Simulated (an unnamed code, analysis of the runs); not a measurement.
# From contact to tunnelling in a linear Hf chain, part 4 of 5

How fast does the current decay across a gap in a linear Hf chain?

unnamed code; DFT PBE, plane waves, PAW; relaxation of a chain's period (the session's first sound run).

So far, conductance of the junction (G₀): step 4 (transmission, stretch of the bond -0.2 Å) 4.10; step 5 (stretch of the bond 0.3 Å) 3.87; step 7 (stretch of the bond 0.7 Å) 2.02; step 8 (stretch of the bond 1.2 Å) 1.15.

### 9. The open system, stretch of the bond 1.8 Å

Level of this step: DFT PBE, plane waves, PAW; transmission of a junction in a chain (unnamed code).

The bond is now opened by 1.8 Å, the other bonds kept.

The cell differs from the one that the last finished run ended in (c 32.403 → 33.003 Å).

Input file input.yaml:

```yaml
crystal:
  lattice:
    - [7.5, 0.0, 0.0]
    - [0.0, 7.5, 0.0]
    - [0.0, 0.0, 33.0029102285]
  atoms:
    - { symbol: Hf, position: [0.5, 0.5, 0.0], spin: 0.17 }
    - { symbol: Hf, position: [0.5, 0.5, 0.07878828], spin: 0.17 }
    - { symbol: Hf, position: [0.5, 0.5, 0.157576559], spin: 0.17 }
    - { symbol: Hf, position: [0.5, 0.5, 0.236364839], spin: 0.17 }
    - { symbol: Hf, position: [0.5, 0.5, 0.315153118], spin: 0.17 }
    - { symbol: Hf, position: [0.5, 0.5, 0.393941398], spin: 0.17 }
    - { symbol: Hf, position: [0.5, 0.5, 0.527270322], spin: 0.17 }
    - { symbol: Hf, position: [0.5, 0.5, 0.606058602], spin: 0.17 }
    - { symbol: Hf, position: [0.5, 0.5, 0.684846882], spin: 0.17 }
    - { symbol: Hf, position: [0.5, 0.5, 0.763635161], spin: 0.17 }
    - { symbol: Hf, position: [0.5, 0.5, 0.842423441], spin: 0.17 }
    - { symbol: Hf, position: [0.5, 0.5, 0.92121172], spin: 0.17 }
magnetization:
  spin_polarized: true
kpoints:
  mp_grid: { grid: [1, 1, 4] }
scf:
  occupations: { method: fermi_dirac, width: 0.05 }
hamiltonian:
  xc: pbe
output:
  transmission:
    e_range: [-2, 2]
    de: 0.035
    kmesh: [1, 1]
    reduced_basis: true
    leads: [[11, 0]]
  dos: { projected: true, e_range: [-4, 3] }
  write_potential: true
  write_density: true
  volumetric_format: npy
  elf: true
```

Started as:

```console
dft run input.yaml --threads 4 --pin off --max-ram 8192MiB --backend cpu --events-out ev --progress --plain --runs-dir out
```

Numbers of over 12 decimals in the logs are rounded to 6 here.

The program printed:

```text
[...]
Crystal: 12 atoms, lattice volume = 1856.414 Å³
Basis set: ecut = 420 eV, 36351 PW (Γ)
Bands: 189, of which v1, the nominal top of the filled ones, is band 156 counted from 1 (155 counted from 0)
Symmetry: 16 space group operations
[...]
k-points: 3 of 4
[...]
Starting moments: Σ|m| = 2.04 μB on 12 of 12 sites
[...]
filled         : 46.4 meV under the level at which it is neutral
    channels       : 4.000000e0 up, 4.000000e0 down
[...]
junction   : crystal 0 to crystal 0, -0.60 to 29.80 Å
    transmission   : 7.446053e-1 up, 7.148192e-1 down
[...]
conductance    : 1.0208e14 S/m² at 300 K (1.0209e14 on every other energy)
[...]
resistance     : 8.0612e-3 Ω µm² beyond half of each lead's own
[key lines of the parts left out:]
SCF converged after 21 iterations
Magnetization: 4.8339 μB (158.4169 up, 153.5831 down)
Free energy (F): -188605.063038 eV
Fermi energy:    0.132964 eV
```

Elapsed: 4.1 min, on 4 threads of Arm Neoverse V2, shared host; peak memory 6 GiB.

The conductance is 0.741 G₀, with 4 spin-up and 4 spin-down channels open in the lead. The conductance is 0.64 times that of the last run that gave one. The lead's Hamiltonian steps by 177.9 meV, which the program calls too much for a lead. The largest term of the program's error estimate is 38 %.

### 10. Landauer integrals

This step: Landauer integrals over the computed T(E), interpolated linearly between its energies (analysis of the runs above).

Numbers from this step:

```yaml
conductance_at_300_k_interpolated_from_t_e: 0.7371 G₀
thermopower_at_300_k: -7.700 μV/K
lorenz_number_over_l0: 1.017
spin_polarisation_of_the_transmission: 1.814 %
```

T(E) held rigid; rough near sharp steps of T(E). The conductance at 300 K by shift of the leads' level:

```csv
shift of the leads' level (eV),conductance at 300 K (G₀)
-1.65,0.451
-1.55,0.537
-1.40,0.601
-1.30,0.630
-1.20,0.656
-1.10,0.682
-0.95,0.588
-0.85,0.594
-0.75,0.590
-0.65,0.626
-0.50,0.690
-0.40,0.669
-0.30,0.633
-0.15,0.653
-0.05,0.704
0.05,0.784
0.15,0.864
0.30,1.08
0.40,1.14
0.50,1.29
0.65,1.21
0.75,1.14
0.85,1.08
0.95,1.08
1.10,1.15
1.20,0.980
1.30,0.932
1.40,0.907
1.55,0.821
1.65,0.656
```

T(E) held rigid; rough near sharp steps of T(E). Thermopower at 300 K against shift of the leads' level:

```csv
shift of the leads' level (eV),thermopower at 300 K (μV/K)
-1.65,-15.8
-1.55,-9.10
-1.40,-3.68
-1.30,-3.28
-1.20,-2.91
-1.10,-1.03
-0.95,6.10
-0.85,0.560
-0.75,-1.73
-0.65,-5.91
-0.50,-0.951
-0.40,4.25
-0.30,2.05
-0.15,-4.38
-0.05,-6.35
0.05,-9.82
0.15,-4.73
0.30,-6.17
0.40,-8.79
0.50,-3.66
0.65,4.78
0.75,4.59
0.85,2.14
0.95,-3.20
1.10,10.2
1.20,6.29
1.30,2.62
1.40,1.87
1.55,15.6
1.65,-1.34
```

The two levels move by half the bias each and T(E) is held rigid. Table of current from the zero-bias T(E) by bias:

```csv
bias (V),current from the zero-bias T(E) (μA)
0.000,0
0.100,5.73
0.200,11.5
0.300,17.4
0.400,23.3
0.500,29.4
0.600,35.9
0.700,42.6
0.800,49.5
0.900,56.7
1.000,64.3
1.100,72.0
1.200,79.5
1.300,86.7
1.400,93.7
1.500,100
1.600,107
1.700,114
1.800,120
1.900,126
2.000,133
```

The thermopower is -7.70 μV/K. The Lorenz ratio is 1.02, where the Wiedemann-Franz law gives 1. Moving the level by up to 0.1 eV either way gives -9.8 to -5.5 μV/K.

### 11. Transmission, stretch of the bond 2.5 Å

This step: DFT PBE, plane waves, PAW; transmission of a junction in a chain (unnamed code).

The bond is now opened by 2.5 Å, the other bonds kept.

The cell differs from the one that the last finished run ended in (c 33.003 → 33.703 Å).

Input file input.yaml:

```yaml
crystal:
  lattice:
    - [7.5, 0.0, 0.0]
    - [0.0, 7.5, 0.0]
    - [0.0, 0.0, 33.7029102285]
  atoms:
    - { symbol: Hf, position: [0.5, 0.5, 0.0], spin: 0.17 }
    - { symbol: Hf, position: [0.5, 0.5, 0.077151869], spin: 0.17 }
    - { symbol: Hf, position: [0.5, 0.5, 0.154303738], spin: 0.17 }
    - { symbol: Hf, position: [0.5, 0.5, 0.231455607], spin: 0.17 }
    - { symbol: Hf, position: [0.5, 0.5, 0.308607476], spin: 0.17 }
    - { symbol: Hf, position: [0.5, 0.5, 0.385759346], spin: 0.17 }
    - { symbol: Hf, position: [0.5, 0.5, 0.537088785], spin: 0.17 }
    - { symbol: Hf, position: [0.5, 0.5, 0.614240654], spin: 0.17 }
    - { symbol: Hf, position: [0.5, 0.5, 0.691392524], spin: 0.17 }
    - { symbol: Hf, position: [0.5, 0.5, 0.768544393], spin: 0.17 }
    - { symbol: Hf, position: [0.5, 0.5, 0.845696262], spin: 0.17 }
    - { symbol: Hf, position: [0.5, 0.5, 0.922848131], spin: 0.17 }
magnetization:
  spin_polarized: true
kpoints:
  mp_grid: { grid: [1, 1, 4] }
scf:
  occupations: { method: fermi_dirac, width: 0.05 }
hamiltonian:
  xc: pbe
output:
  transmission:
    e_range: [-2, 2]
    de: 0.035
    kmesh: [1, 1]
    reduced_basis: true
    leads: [[11, 0]]
  dos: { projected: true, e_range: [-4, 3] }
  write_potential: true
  write_density: true
  volumetric_format: npy
```

The program printed:

```text
[...]
Crystal: 12 atoms, lattice volume = 1895.789 Å³
Basis set: ecut = 420 eV, 37081 PW (Γ)
Bands: 189, of which v1, the nominal top of the filled ones, is band 156 counted from 1 (155 counted from 0)
Symmetry: 16 space group operations
[...]
k-points: 3 of 4
[...]
Starting moments: Σ|m| = 2.04 μB on 12 of 12 sites
[...]
filled         : 45.7 meV under the level at which it is neutral
    channels       : 4.000000e0 up, 4.000000e0 down
[...]
junction   : crystal 0 to crystal 0, -0.60 to 30.50 Å
    transmission   : 3.726342e-1 up, 3.115934e-1 down
[...]
conductance    : 4.7750e13 S/m² at 300 K (4.7747e13 on every other energy)
[...]
resistance     : 1.9188e-2 Ω µm² beyond half of each lead's own
[key lines of the parts left out:]
SCF converged after 20 iterations
Magnetization: 5.0737 μB (158.5369 up, 153.4631 down)
Free energy (F): -188604.877036 eV
Fermi energy:    0.064218 eV
```

Wall time 4.3 min (4 threads); peak memory 6.1 GiB; 16 min of CPU time.

The transmission by energy, zero at the Fermi level:

```csv
energy (eV),spin up,spin down
-2.000,0.0773,0.0640
-1.895,0.0580,0.0804
-1.790,0.0479,0.117
-1.685,0.0444,0.194
-1.615,0.0451,0.283
-1.510,0.0509,0.473
-1.405,0.0643,0.634
-1.335,0.0794,0.661
-1.300,0.0895,0.646
-1.195,0.134,0.514
-1.090,0.218,0.344
-0.985,0.290,0.225
-0.915,0.359,0.176
-0.810,0.394,0.134
-0.705,0.419,0.114
-0.600,0.462,0.109
-0.530,0.470,0.113
-0.495,0.463,0.117
-0.390,0.409,0.134
-0.285,0.363,0.163
-0.215,0.349,0.191
-0.110,0.351,0.245
-0.005,0.373,0.312
0.100,0.434,0.388
0.205,0.461,0.469
0.310,0.565,0.551
0.415,0.560,0.653
0.485,0.583,0.759
0.590,0.614,0.789
0.695,0.640,0.758
0.730,0.644,0.759
0.800,0.640,0.765
0.905,0.628,0.789
1.010,0.625,0.832
1.080,0.633,0.908
1.115,0.621,0.822
1.185,0.607,0.807
1.290,0.594,0.794
1.395,0.582,0.783
1.500,0.581,0.757
1.605,0.586,0.107
1.710,0.703,0.304
1.815,0.914,0.451
1.885,0.992,0.541
1.920,1.00,0.585
```

The conductance is 0.347 G₀, with 4 spin-up and 4 spin-down channels open in the lead. The conductance is 0.47 times that of the last run that gave one. The lead's Hamiltonian steps by 182.1 meV, which the program calls too much for a lead. The largest term of the program's error estimate is 52 %.

### 12. The open system, stretch of the bond 3.3 Å

The bond is now opened by 3.3 Å, the other bonds kept.

The cell differs from the one that the last finished run ended in (c 33.703 → 34.503 Å).

input.yaml, the sections that differ from step 11:

```yaml
crystal:
  lattice:
    - [7.5, 0.0, 0.0]
    - [0.0, 7.5, 0.0]
    - [0.0, 0.0, 34.5029102285]
  atoms:
    - { symbol: Hf, position: [0.5, 0.5, 0.0], spin: 0.17 }
    - { symbol: Hf, position: [0.5, 0.5, 0.075362991], spin: 0.17 }
    - { symbol: Hf, position: [0.5, 0.5, 0.150725982], spin: 0.17 }
    - { symbol: Hf, position: [0.5, 0.5, 0.226088974], spin: 0.17 }
    - { symbol: Hf, position: [0.5, 0.5, 0.301451965], spin: 0.17 }
    - { symbol: Hf, position: [0.5, 0.5, 0.376814956], spin: 0.17 }
    - { symbol: Hf, position: [0.5, 0.5, 0.547822053], spin: 0.17 }
    - { symbol: Hf, position: [0.5, 0.5, 0.623185044], spin: 0.17 }
    - { symbol: Hf, position: [0.5, 0.5, 0.698548035], spin: 0.17 }
    - { symbol: Hf, position: [0.5, 0.5, 0.773911026], spin: 0.17 }
    - { symbol: Hf, position: [0.5, 0.5, 0.849274018], spin: 0.17 }
    - { symbol: Hf, position: [0.5, 0.5, 0.924637009], spin: 0.17 }
# magnetization, kpoints, scf, hamiltonian, output: as in step 11
```

The program printed:

```text
[...]
Crystal: 12 atoms, lattice volume = 1940.789 Å³
Basis set: ecut = 420 eV, 37955 PW (Γ)
Bands: 189, of which v1, the nominal top of the filled ones, is band 156 counted from 1 (155 counted from 0)
Symmetry: 16 space group operations
[...]
k-points: 3 of 4
[...]
Starting moments: Σ|m| = 2.04 μB on 12 of 12 sites
[...]
filled         : 45.3 meV under the level at which it is neutral
    channels       : 4.000000e0 up, 4.000000e0 down
[...]
junction   : crystal 0 to crystal 0, -0.60 to 31.30 Å
    transmission   : 1.206522e-1 up, 8.761052e-2 down
[...]
conductance    : 1.4581e13 S/m² at 300 K (1.4584e13 on every other energy)
[...]
resistance     : 6.6790e-2 Ω µm² beyond half of each lead's own
[key lines of the parts left out:]
SCF converged after 39 iterations
Magnetization: 5.3014 μB (158.6507 up, 153.3493 down)
Free energy (F): -188604.793049 eV
Fermi energy:    -0.003355 eV
```

The job ended after 5.5 min (4 threads; peak memory 6.2 GiB).

Transmission against energy, zero at the Fermi level:

```csv
energy (eV),spin up,spin down
-2.000,0.0148,0.0110
-1.895,0.0114,0.0140
-1.790,0.00969,0.0207
-1.685,0.00927,0.0356
-1.615,0.00961,0.0548
-1.510,0.0112,0.107
-1.405,0.0146,0.177
-1.300,0.0212,0.196
-1.195,0.0332,0.143
-1.090,0.0551,0.0869
-0.985,0.0791,0.0544
-0.915,0.109,0.0423
-0.810,0.125,0.0323
-0.705,0.133,0.0276
-0.600,0.142,0.0262
-0.495,0.136,0.0280
-0.390,0.120,0.0326
-0.285,0.109,0.0408
-0.215,0.107,0.0487
-0.110,0.110,0.0651
-0.005,0.121,0.0876
0.100,0.141,0.117
0.205,0.162,0.152
0.310,0.196,0.193
0.415,0.219,0.238
0.485,0.237,0.274
0.590,0.261,0.311
0.695,0.283,0.334
0.800,0.297,0.363
0.905,0.308,0.392
1.010,0.318,0.422
1.115,0.324,0.438
1.185,0.326,0.443
1.290,0.328,0.449
1.395,0.335,0.449
1.500,0.352,0.427
1.605,0.377,0.0214
1.710,0.524,0.103
1.815,0.820,0.192
1.885,0.964,0.264
```

The conductance is 0.106 G₀, with 4 spin-up and 4 spin-down channels open in the lead. The conductance is 0.31 times that of the last run that gave one. The lead's Hamiltonian steps by 184.7 meV, which the program calls too much for a lead. The largest term of the program's error estimate is 67 %.

### 13. The open system, stretch of the bond 4.2 Å

The bond is now opened by 4.2 Å, the other bonds kept.

The cell differs from the one that the last finished run ended in (c 34.503 → 35.403 Å).

input.yaml, the sections that differ from step 12:

```yaml
crystal:
  lattice:
    - [7.5, 0.0, 0.0]
    - [0.0, 7.5, 0.0]
    - [0.0, 0.0, 35.4029102285]
  atoms:
    - { symbol: Hf, position: [0.5, 0.5, 0.0], spin: 0.17 }
    - { symbol: Hf, position: [0.5, 0.5, 0.07344714], spin: 0.17 }
    - { symbol: Hf, position: [0.5, 0.5, 0.146894281], spin: 0.17 }
    - { symbol: Hf, position: [0.5, 0.5, 0.220341421], spin: 0.17 }
    - { symbol: Hf, position: [0.5, 0.5, 0.293788562], spin: 0.17 }
    - { symbol: Hf, position: [0.5, 0.5, 0.367235702], spin: 0.17 }
    - { symbol: Hf, position: [0.5, 0.5, 0.559317157], spin: 0.17 }
    - { symbol: Hf, position: [0.5, 0.5, 0.632764298], spin: 0.17 }
    - { symbol: Hf, position: [0.5, 0.5, 0.706211438], spin: 0.17 }
    - { symbol: Hf, position: [0.5, 0.5, 0.779658579], spin: 0.17 }
    - { symbol: Hf, position: [0.5, 0.5, 0.853105719], spin: 0.17 }
    - { symbol: Hf, position: [0.5, 0.5, 0.92655286], spin: 0.17 }
# magnetization, kpoints, scf, hamiltonian, output: as in step 12
```

The program printed:

```text
[...]
Crystal: 12 atoms, lattice volume = 1991.414 Å³
Basis set: ecut = 420 eV, 38975 PW (Γ)
Bands: 189, of which v1, the nominal top of the filled ones, is band 156 counted from 1 (155 counted from 0)
Symmetry: 16 space group operations
[...]
k-points: 3 of 4
[...]
Starting moments: Σ|m| = 2.04 μB on 12 of 12 sites
[...]
filled         : 45.5 meV under the level at which it is neutral
    channels       : 4.000000e0 up, 4.000000e0 down
[...]
junction   : crystal 0 to crystal 0, -0.60 to 32.20 Å
    transmission   : 2.775817e-2 up, 1.941560e-2 down
[...]
conductance    : 3.3124e12 S/m² at 300 K (3.3130e12 on every other energy)
[...]
resistance     : 3.0009e-1 Ω µm² beyond half of each lead's own
[key lines of the parts left out:]
SCF converged after 41 iterations
Magnetization: 5.4136 μB (158.7068 up, 153.2932 down)
Free energy (F): -188604.765994 eV
Fermi energy:    -0.079167 eV
```

The job ended after 5.7 min (4 threads; peak memory 6.3 GiB).

The conductance is 0.0240 G₀, with 4 spin-up and 4 spin-down channels open in the lead. The conductance is 0.23 times that of the last run that gave one. The lead's Hamiltonian steps by 186.0 meV, which the program calls too much for a lead. The largest term of the program's error estimate is 78 %.

### 14. Side by side

Times are for 4 threads of Arm Neoverse V2, shared host. Results by setting:

```csv
no.,stretch of the bond (Å),conductance at 300 K (G₀),time,memory (GiB)
1,-0.2,4.105,4 min,5.6
2,0.3,3.869,4.2 min,5.7
3,0.7,2.022,4.2 min,5.8
4,1.2,1.151,4.4 min,5.9
5,1.8,0.7411,4.1 min,6.0
6,2.5,0.3467,4.3 min,6.1
7,3.3,0.1059,5.5 min,6.2
8,4.2,0.02405,5.7 min,6.3
```

The runs together, line spin up. Transmission, spin up against energy, zero at the Fermi level:

```csv
energy (eV),-0.2,0.3,1.2,1.8,3.3,4.2
-2.0000,0.998,1.000,0.639,0.272,0.0148,0.00205
-1.7550,1.000,0.996,0.400,0.159,0.00942,0.00141
-1.5100,0.993,0.987,0.398,0.166,0.0112,0.00180
-1.2650,2.39,1.79,0.611,0.301,0.0244,0.00425
-0.9850,3.30,2.90,1.34,0.731,0.0791,0.0152
-0.7400,3.69,3.26,1.34,0.832,0.130,0.0270
-0.4950,3.82,3.59,2.03,1.05,0.136,0.0273
-0.2500,3.83,3.64,1.35,0.767,0.107,0.0229
-0.0050,4.41,4.11,1.11,0.745,0.121,0.0278
0.1000,4.65,4.34,2.06,0.998,0.141,0.0332
0.2400,5.61,5.24,1.29,0.864,0.171,0.0430
0.4850,5.73,5.44,1.57,0.975,0.237,0.0665
0.5900,5.77,5.51,1.78,1.02,0.261,0.0772
0.6250,5.78,5.51,1.86,1.04,0.269,0.0807
0.7650,5.73,5.34,1.69,1.05,0.293,0.0943
1.0100,5.55,4.96,1.34,0.920,0.318,0.115
1.2550,3.52,2.99,1.05,0.839,0.327,0.131
1.5000,3.06,2.50,0.930,0.766,0.352,0.158
1.6050,2.59,2.17,0.871,0.739,0.377,0.180
1.7450,2.54,2.07,0.899,0.842,0.622,0.367
```

### 15. Fit

This step: exponential fit of the tunnelling conductance (analysis of the runs above).

A straight line through the logarithm tests for exponential decay.

Conductance of the junction against stretch of one bond:

```csv
stretch of one bond (Å),conductance of the junction (G₀)
1.800,0.741
2.500,0.347
3.300,0.106
4.200,0.0240
```

Least-squares line through the logarithm of the conductance of the junction (ln values against stretch of one bond). The fit:

```csv
slope,intercept,r.m.s. residual,points
-1.441,2.417,0.1097,4
```

By hand, from the two widest gaps: β = ln(0.106 / 0.0240) / 0.9 Å = 1.65 per Å. With G ∝ exp(−2κd), κ = 0.823 Å⁻¹, and a flat barrier of ħ²κ²/2m = 3.81 eV·Å² × κ² = 2.58 eV would give it.

[end of part 4 of 5]

[Logs are printed without paths, hosts, clocks, repeated set-up lines and the standing remarks that a program may print on its own settings, such as how far it seeks lower states.]

[Hosts, paths, dates, database ids (printed as entryN), source tags and the programs' standing remarks are cut or masked in the printed files.]
